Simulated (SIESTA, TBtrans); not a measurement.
## 17 atomic layers of InP(001), P-terminated, between Au(100) leads (relaxed at zero bias, lead layers held): electron transport

A study of how the conductance of 17 atomic layers of InP(001), P-terminated, between Au(100) leads (relaxed at zero bias, lead layers held) changes with the level of theory. The current runs along the third cell vector; the first and last atoms are layers of the leads.

Program: SIESTA 5.4.2 and TBtrans 5.4.2. Level of theory: PBE, numerical atomic orbitals (DZP), PseudoDojo norm-conserving files converted to PSML; other levels are named step by step, in the first sound run; inputs show where later runs differ. Results are calculated unless marked as measured.

**1. Set-up**

The cell holds 43 atoms: 26 Au, 9 P and 8 In. Cell: a = 4.170 Å, b = 4.170 Å, c = 51.881 Å, α = 90.0°, β = 90.0°, γ = 90.0°. Regions: left electrode layer, 8 atoms (8 Au); scattering region, 27 atoms (10 Au, 9 P and 8 In); right electrode layer, 8 atoms (8 Au). The structure's axis is c.

**2. Relaxation with the leads held**

The cell was put together by a script, and a conductance hangs on how the channel binds, so the channel relaxes first, in a cell of fixed length. The input lists the atoms that are held; the electrode layers are among them, since they must match the electrode run.

The input, RELAX.fdf:

```
SystemLabel RELAX
NumberOfAtoms 43
NumberOfSpecies 3
%block ChemicalSpeciesLabel
  1 79 Au
  2 15 P
  3 49 In
%endblock ChemicalSpeciesLabel
LatticeConstant 1.0 Ang
%block LatticeVectors
  4.170000 0.000000 0.000000
  0.000000 4.170000 0.000000
  0.000000 0.000000 51.880732
%endblock LatticeVectors
AtomicCoordinatesFormat Ang
%block AtomicCoordinatesAndAtomicSpecies
  0.000000 0.000000 1.042500 1
  2.085000 2.085000 1.042500 1
  2.085000 0.000000 3.127500 1
  0.000000 2.085000 3.127500 1
  0.000000 0.000000 5.212500 1
  2.085000 2.085000 5.212500 1
  2.085000 0.000000 7.297500 1
  0.000000 2.085000 7.297500 1
  0.000000 0.000000 9.382500 1
  2.085000 2.085000 9.382500 1
  2.085000 0.000000 11.467500 1
  0.000000 2.085000 11.467500 1
  0.000000 0.000000 12.864953 2
  2.085000 0.000000 14.369067 3
  2.085000 2.085000 15.873181 2
  0.000000 2.085000 17.377295 3
  0.000000 0.000000 18.881410 2
  2.085000 0.000000 20.385524 3
  2.085000 2.085000 21.889638 2
  0.000000 2.085000 23.393752 3
  0.000000 0.000000 24.897866 2
  2.085000 0.000000 26.401980 3
  2.085000 2.085000 27.906094 2
  0.000000 2.085000 29.410208 3
  0.000000 0.000000 30.914323 2
  2.085000 0.000000 32.418437 3
  2.085000 2.085000 33.922551 2
  0.000000 2.085000 35.426665 3
  0.000000 0.000000 36.930779 2
  2.085000 0.000000 38.328232 1
  0.000000 2.085000 38.328232 1
  0.000000 0.000000 40.413232 1
  2.085000 2.085000 40.413232 1
  2.085000 0.000000 42.498232 1
  0.000000 2.085000 42.498232 1
  0.000000 0.000000 44.583232 1
  2.085000 2.085000 44.583232 1
  2.085000 0.000000 46.668232 1
  0.000000 2.085000 46.668232 1
  0.000000 0.000000 48.753232 1
  2.085000 2.085000 48.753232 1
  2.085000 0.000000 50.838232 1
  0.000000 2.085000 50.838232 1
%endblock AtomicCoordinatesAndAtomicSpecies
XC.Functional GGA
XC.Authors PBE
PAO.BasisSize DZP
PAO.EnergyShift 0.01 Ry
PAO.SplitNorm 0.15
Mesh.Cutoff 200 Ry
ElectronicTemperature 1200 K
Spin non-polarized
MaxSCFIterations 100
SCF.MustConverge false
SCF.DM.Tolerance 0.001
SCF.H.Tolerance 0.01 eV
SCF.Mixer.Method Pulay
SCF.Mixer.Weight 0.1
SCF.Mixer.History 8
WriteMullikenPop 1
%block kgrid.MonkhorstPack
  3 0 0 0.0
  0 3 0 0.0
  0 0 1 0.0
%endblock kgrid.MonkhorstPack
MD.TypeOfRun Broyden
MD.Steps 14
MD.MaxForceTol 0.1 eV/Ang
MD.MaxDispl 0.15 Ang
Geometry.Must.Converge false
WriteForces true
WriteMDXmol true
%block Geometry.Constraints
  atom [1 -- 8]
  atom [36 -- 43]
%endblock Geometry.Constraints
```

Run with:

```sh
$ OMP_NUM_THREADS=1 mpirun -n 4 siesta RELAX.fdf > relax.out
```

Log:

```text
[set-up: chosen lines alone; mixer, timer, moment and ruler lines and repeats of a warning are left out throughout]
                           *  WELCOME TO SIESTA  *
reinit: Reading from file RELAX.fdf
reinit: System Label: RELAX
Semicore shell(s) with  8 electrons included in the valence for Au
Semicore shell(s) with 10 electrons included in the valence for In
%block PAO.Basis                 # Define Basis set
# WARNING: This information might be incomplete!
Au                    5                    # Species label, number of l-shells
 n=5   0   1                         # n, l, Nzeta
   2.437
   1.000
 n=6   0   2                         # n, l, Nzeta
   6.130      4.444
   1.000      1.000
 n=5   1   1                         # n, l, Nzeta
   2.867
   1.000
 n=6   1   1                         # n, l, Nzeta
   6.130
   1.000
 n=5   2   2                         # n, l, Nzeta
   4.668      3.122
   1.000      1.000
P                     2                    # Species label, number of l-shells
 n=3   0   2                         # n, l, Nzeta
   4.859      3.414
   1.000      1.000
 n=3   1   2 P   1                   # n, l, Nzeta, Polarization, NzetaPol
   6.081      4.321
   1.000      1.000
In                    4                    # Species label, number of l-shells
 n=5   0   2                         # n, l, Nzeta
   6.130      4.466
   1.000      1.000
 n=5   1   2                         # n, l, Nzeta
   8.345      6.217
   1.000      1.000
 n=4   2   1                         # n, l, Nzeta
   3.597
   1.000
 n=5   2   1                         # n, l, Nzeta
   8.345
   1.000
%endblock PAO.Basis
siesta: System type = bulk
initatomlists: Number of atoms, orbitals, and projectors:     43   755   956
redata: Spin configuration                          = none
redata: Mesh Cutoff                                 =   200.0000 Ry
redata: Max. number of SCF Iter                     =      100
Total number of electrons:   643.000000
siesta: k-grid: Number of k-points = 5
  [ 1 -- 8 ]
  [ 36 -- 43 ]
                        Begin Broyden opt. move =      0
Attempting to read DM from file... Failed...
InitMesh: MESH = 36 x 36 x 450 = 583200
InitMesh: Mesh cutoff (required, used) =   200.000   205.985 Ry
[...]
iscf     Eharris(eV)        E_KS(eV)     FreeEng(eV)     dDmax    Ef(eV) dHmax(eV)
   scf:    1   -88892.961414  -110279.080333  -110280.626133  1.667744 -0.444958740.883197
   scf:    2  3170930.703809   913427.919613   913427.651267 33.525462-27.799354**********
   scf:    3    22170.317990   -77455.156822   -77456.042290 34.743978 -0.972647910.308793
   scf:    4   -92217.071085  -105645.562539  -105646.166002 16.476402 -1.672067939.812411
   scf:    5  -125335.725582  -119982.370819  -119983.056422  4.389244 -2.283846210.987130
   scf:    6  -121012.557529  -120916.956481  -120917.563506  0.474081 -2.034553 37.893404
   scf:    7  -120907.579019  -120931.113283  -120931.721390  0.120166 -2.035051 22.831844
   scf:    8  -120960.198082  -120955.001354  -120955.549568  0.279140 -2.130803 15.044023
   scf:    9  -120954.590095  -120960.249671  -120960.792300  0.189556 -2.090921 16.787830
   scf:   10  -120951.026514  -120959.027211  -120959.594767  0.203962 -2.023723 26.152616
   scf:   11  -120938.243392  -120951.639349  -120952.232242  0.209875 -2.092909 31.943335
   scf:   12  -120973.148190  -120964.067231  -120964.609045  0.040840 -2.174398 20.820144
[... 86 or more further cycles, with the geometry moves between them ...]
   scf:    2  1295322.761807   350660.606917   350659.798869 26.617737  0.839289**********
   scf:    3  -124328.684996  -120945.962005  -120946.448240 26.572372 -2.704375 42.005358
   scf:    4  -120971.338964  -120971.493282  -120971.973001  0.128135 -2.559481  4.453784
   scf:    5  -120971.320226  -120971.759985  -120972.237150  0.033910 -2.553535  3.821720
   scf:    6  -120971.878691  -120971.841391  -120972.319531  0.011179 -2.546611  3.114953
   scf:    7  -120971.902944  -120971.877998  -120972.356329  0.005548 -2.543695  2.609961
   scf:    8  -120971.972826  -120971.929460  -120972.407893  0.002673 -2.538154  1.969233
   scf:    9  -120972.001087  -120971.970776  -120972.449237  0.002034 -2.530070  1.119624
   scf:   10  -120971.997187  -120971.989126  -120972.468008  0.002625 -2.521920  0.320154
   scf:   11  -120971.990941  -120971.990762  -120972.469686  0.000885 -2.518569  0.027983
   scf:   12  -120971.990763  -120971.990764  -120972.469702  0.000206 -2.518262  0.018484
   scf:   13  -120971.990750  -120971.990759  -120972.469715  0.000260 -2.518082  0.003991
SCF Convergence by DM+H criterion
max |DM_out - DM_in|         :     0.0002601742
max |H_out - H_in|      (eV) :     0.0039909524
SCF cycle converged after 13 iterations
[...]
siesta: E_KS(eV) =          -120971.9908
[...]
Max    0.097404    constrained
[...]
outcoor: Relaxed atomic coordinates (Ang):
[...]
siesta: Final energy (eV):
siesta:  Band Struct. =  -18766.962586
siesta:       Kinetic =   39756.459300
siesta:       Hartree =  596810.739073
siesta:         Edftu =       0.000000
siesta:       Eso     =       0.000000
siesta:    Ext. field =       0.000000
siesta:         Exch. =  -21893.583049
siesta:         Corr. =   -1388.501475
siesta:     Bulk bias =       0.000000
siesta:   Exch.-corr. =  -23282.084524
siesta:  Ion-electron =-1235863.091421
siesta:       Ion-ion =  501605.986813
siesta:       Ekinion =       0.000000
siesta: D3 dispersion =       0.000000
siesta:         Total = -120971.990759
siesta:         Fermi =      -2.518082
[...]
WARNING: BASIS_ENTHALPY and BASIS_HARRIS_ENTHALPY files are deprecated. They will be removed in future releases.
[...]
Job completed
Job completed
```

Run time: 7.8 min. Hardware: 4 MPI ranks of Arm Neoverse V1, shared host; peak memory 1.2 GiB.

The steps of the relaxation:

| step | energy less that of the first step (eV) |
| --- | --- |
| 1 | 0.0000 |
| 2 | -0.1083 |
| 3 | -0.3290 |
| 4 | -0.4232 |
| 5 | -0.4767 |
| 6 | -0.4819 |

The atoms that moved most (Å):

| atom | dx | dy | dz | length |
| --- | --- | --- | --- | --- |
| Au31 | 0.000 | 0.000 | 0.252 | 0.252 |
| Au11 | 0.000 | 0.000 | -0.247 | 0.247 |
| Au33 | 0.000 | 0.000 | 0.105 | 0.105 |
| Au12 | 0.000 | 0.000 | 0.102 | 0.102 |
| Au30 | 0.000 | 0.000 | -0.099 | 0.099 |
| Au32 | 0.000 | 0.000 | 0.097 | 0.097 |
| In28 | 0.000 | 0.000 | -0.093 | 0.093 |
| In14 | 0.000 | 0.000 | 0.093 | 0.093 |

Numbers from this step:

```yaml
free_energy: -120972.4697 eV
fermi_energy: -2.518 eV
orbitals: 755
largest_force_component_on_a_free_atom: 0.09740 eV/Å
geometry_steps: 7
```

The path lists 6 of the run's 7 geometries; the energy of the last one is missing from the table. From the first geometry to the last the energy changes by -0.494 eV.

**3. Bulk run of the lead**

This step: PBE, numerical atomic orbitals (DZP), PseudoDojo norm-conserving files converted to PSML; periodic bulk run (SIESTA 5.4.2).

System of this step: principal layer of the lead. The cell holds 8 atoms: 8 Au. Its edges and angles: a = 4.170 Å, b = 4.170 Å, c = 8.340 Å, α = 90.0°, β = 90.0°, γ = 90.0°. The structure's axis is c.

First the electrode alone: a periodic run of one principal layer, saved for the self-energies. Its Fermi level is the reference for all that follows.

The input, ELEC.fdf:

```
SystemLabel ELEC
NumberOfAtoms 8
NumberOfSpecies 3
%block ChemicalSpeciesLabel
  1 79 Au
  2 15 P
  3 49 In
%endblock ChemicalSpeciesLabel
LatticeConstant 1.0 Ang
%block LatticeVectors
  4.170000 0.000000 0.000000
  0.000000 4.170000 0.000000
  0.000000 0.000000 8.340000
%endblock LatticeVectors
AtomicCoordinatesFormat Ang
%block AtomicCoordinatesAndAtomicSpecies
  0.000000 0.000000 1.042500 1
  2.085000 2.085000 1.042500 1
  2.085000 0.000000 3.127500 1
  0.000000 2.085000 3.127500 1
  0.000000 0.000000 5.212500 1
  2.085000 2.085000 5.212500 1
  2.085000 0.000000 7.297500 1
  0.000000 2.085000 7.297500 1
%endblock AtomicCoordinatesAndAtomicSpecies
XC.Functional GGA
XC.Authors PBE
PAO.BasisSize DZP
PAO.EnergyShift 0.01 Ry
PAO.SplitNorm 0.15
Mesh.Cutoff 300 Ry
ElectronicTemperature 300 K
Spin non-polarized
MaxSCFIterations 200
SCF.MustConverge true
SCF.DM.Tolerance 0.0001
SCF.H.Tolerance 0.001 eV
SCF.Mixer.Method Pulay
SCF.Mixer.Weight 0.05
SCF.Mixer.History 10
WriteMullikenPop 1
%block kgrid.MonkhorstPack
  6 0 0 0.0
  0 6 0 0.0
  0 0 12 0.0
%endblock kgrid.MonkhorstPack
Diag.ParallelOverK true
TS.HS.Save true
TS.DE.Save true
```

Run with:

```sh
$ OMP_NUM_THREADS=1 mpirun -n 4 siesta ELEC.fdf > periodic.lead.out
```

Log:

```text
[set-up: chosen lines alone; mixer, timer, moment and ruler lines and repeats of a warning are left out throughout]
                           *  WELCOME TO SIESTA  *
reinit: Reading from file ELEC.fdf
reinit: System Label: ELEC
Semicore shell(s) with  8 electrons included in the valence for Au
Semicore shell(s) with 10 electrons included in the valence for In
%block PAO.Basis                 # Define Basis set
# WARNING: This information might be incomplete!
Au                    5                    # Species label, number of l-shells
 n=5   0   1                         # n, l, Nzeta
   2.437
   1.000
 n=6   0   2                         # n, l, Nzeta
   6.130      4.444
   1.000      1.000
 n=5   1   1                         # n, l, Nzeta
   2.867
   1.000
 n=6   1   1                         # n, l, Nzeta
   6.130
   1.000
 n=5   2   2                         # n, l, Nzeta
   4.668      3.122
   1.000      1.000
P                     2                    # Species label, number of l-shells
 n=3   0   2                         # n, l, Nzeta
   4.859      3.414
   1.000      1.000
 n=3   1   2 P   1                   # n, l, Nzeta, Polarization, NzetaPol
   6.081      4.321
   1.000      1.000
In                    4                    # Species label, number of l-shells
 n=5   0   2                         # n, l, Nzeta
   6.130      4.466
   1.000      1.000
 n=5   1   2                         # n, l, Nzeta
   8.345      6.217
   1.000      1.000
 n=4   2   1                         # n, l, Nzeta
   3.597
   1.000
 n=5   2   1                         # n, l, Nzeta
   8.345
   1.000
%endblock PAO.Basis
siesta: System type = bulk
initatomlists: Number of atoms, orbitals, and projectors:      8   152   200
redata: Spin configuration                          = none
redata: Mesh Cutoff                                 =   300.0000 Ry
redata: Max. number of SCF Iter                     =      200
Total number of electrons:   152.000000
siesta: k-grid: Number of k-points = 240
Attempting to read DM from file... Failed...
InitMesh: MESH = 48 x 48 x 90 = 207360
InitMesh: Mesh cutoff (required, used) =   300.000   321.851 Ry
[...]
iscf     Eharris(eV)        E_KS(eV)     FreeEng(eV)     dDmax    Ef(eV) dHmax(eV)
   scf:    1   -32185.910798   -32225.055074   -32225.065596  1.796731  0.693016 11.990292
   scf:    2   -32236.641173   -32230.953244   -32230.963551  0.103014  0.419524 10.613905
   scf:    3   -32260.927681   -32251.847213   -32251.854933  0.662901 -1.443272  0.136670
   scf:    4   -32251.781225   -32251.820534   -32251.828362  0.018868 -1.514937  0.263518
   scf:    5   -32251.868657   -32251.850413   -32251.858054  0.016492 -1.559256  0.049754
   scf:    6   -32251.846700   -32251.849534   -32251.857133  0.007368 -1.545263  0.079564
   scf:    7   -32251.851424   -32251.850924   -32251.858540  0.005021 -1.556453  0.006072
mix: Pulay -- inversion failed, > SVD [rank/size] 4 / 6
   scf:    8   -32251.850933   -32251.850933   -32251.858547  0.000454 -1.555685  0.001430
   scf:    9   -32251.850932   -32251.850932   -32251.858547  0.000003 -1.555665  0.001424
   scf:   10   -32251.850932   -32251.850932   -32251.858547  0.000007 -1.555657  0.001343
   scf:   11   -32251.850932   -32251.850932   -32251.858547  0.000006 -1.555649  0.001265
   scf:   12   -32251.850932   -32251.850932   -32251.858548  0.000097 -1.555519  0.000104
SCF Convergence by DM+H criterion
max |DM_out - DM_in|         :     0.0000974670
max |H_out - H_in|      (eV) :     0.0001039715
SCF cycle converged after 12 iterations
[...]
siesta: E_KS(eV) =           -32251.8509
[...]
Max    0.027535    constrained
[...]
siesta: Final energy (eV):
siesta:  Band Struct. =   -5007.516818
siesta:       Kinetic =    9241.665178
siesta:       Hartree =    5919.500859
siesta:         Edftu =       0.000000
siesta:       Eso     =       0.000000
siesta:    Ext. field =       0.000000
siesta:         Exch. =   -5336.336898
siesta:         Corr. =    -329.981047
siesta:     Bulk bias =       0.000000
siesta:   Exch.-corr. =   -5666.317945
siesta:  Ion-electron =  -22022.385210
siesta:       Ion-ion =  -19724.313815
siesta:       Ekinion =       0.000000
siesta: D3 dispersion =       0.000000
siesta:         Total =  -32251.850932
siesta:         Fermi =      -1.555519
[...]
WARNING: BASIS_ENTHALPY and BASIS_HARRIS_ENTHALPY files are deprecated. They will be removed in future releases.
[...]
Mulliken Atomic Populations:
Atom #   charge [q] valence [e]  Species
     1     0.000000   19.000000  Au
     2     0.000000   19.000000  Au
     3    -0.000000   19.000000  Au
     4     0.000000   19.000000  Au
     5    -0.000000   19.000000  Au
     6     0.000000   19.000000  Au
     7    -0.000000   19.000000  Au
     8    -0.000000   19.000000  Au
--------------------
 Total    -0.000000
[...]
Job completed
Job completed
```

The job ended after 20 s (4 MPI ranks; peak memory 0.79 GiB).

Numbers from this step:

```
free energy                                    : -32251.8585 eV
Fermi energy                                   : -1.556 eV
orbitals                                       : 152
largest coupling past the next principal layer : 0 eV
```

SIESTA lists orbital radii in bohr. The longest on the lead's atoms, 6.13 bohr, is 3.24 Å, so two such orbitals overlap up to 6.49 Å; the nearest atoms of layers two apart are 10.63 Å apart. The projectors of the pseudopotentials let the Hamiltonian reach a little farther than the overlap.

A principal layer may touch only the next one. The stored Hamiltonian has no element past the next layer.

[end of part 1 of 3]

[Logs are printed without paths, hosts, clocks, repeated set-up lines and the standing remarks that a program may print on its own settings, such as how far it seeks lower states.]

[Hosts, paths, dates, database ids (printed as entryN), source tags and the programs' standing remarks are cut or masked in the printed files.]

[The hand estimate by Mott's formula is printed only where it lies within 25 % of the full integral.]
